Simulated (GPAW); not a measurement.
Entries from a set of simulations; values are calculated unless marked as measured.

```cif
data_pbs
_symmetry_space_group_name_H-M 'P 1'
_symmetry_Int_Tables_number 1
_cell_length_a 3.9559
_cell_length_b 3.9559
_cell_length_c 11.4000
_cell_angle_alpha 90.000
_cell_angle_beta 90.000
_cell_angle_gamma 120.000
_cell_volume 154.50
loop_
_atom_site_label
_atom_site_type_symbol
_atom_site_fract_x
_atom_site_fract_y
_atom_site_fract_z
_atom_site_occupancy
Pb1 Pb 0.33333 0.66667 0.43689 1
S2 S 0.66667 0.33333 0.56308 1
_calc_subject 'PbS (honeycomb monolayer): G0W0 with GPAW, start to end'
_calc_method 'DFT, PBE, plane waves, PAW (and 1 further level or step)'
_calc_program 'GPAW 26.7.0'
_calc_settings_of_one_run 'cutoff 550 eV, GPAW PAW setups 1.2.1 data release, 9×9×1 k-mesh'
_calc_cost '4 runs, 3.3 min in all on 4 MPI ranks of Arm Neoverse V1, shared host (the runs of this entry)'
_calc_notes 'Values taken over the cell’s volume include its vacuum. The start is a generated structure, not a measured one. Limits: no spin-orbit coupling. Bands and cutoff are finite, so the gap is not at the basis limit. The miss can reach some tenths of an eV and take either sign; the mesh is an error of its own.'
_calc_pbe_gap '2.10 eV, indirect'
_calc_g0w0_gap_on_the_mesh '3.53 eV'
_calc_gw_settings '6×6×1 mesh, 116 bands, screening to 48 eV, full frequency, Hilbert transform'
_calc_known_limits 'not at the basis limit; no spin-orbit coupling'
```

[Paths, hosts, dates, memory and timing lines, banners, echoed tables and standing remarks are left out of the program output.]

[Logs are printed without paths, hosts, clocks, repeated set-up lines and the standing remarks that a program may print on its own settings, such as how far it seeks lower states.]

[Runs of the session that timed out or met a known fault of the program may be left out.]

[Hosts, paths, dates, database ids (printed as entryN), source tags and the programs' standing remarks are cut or masked in the printed files.]
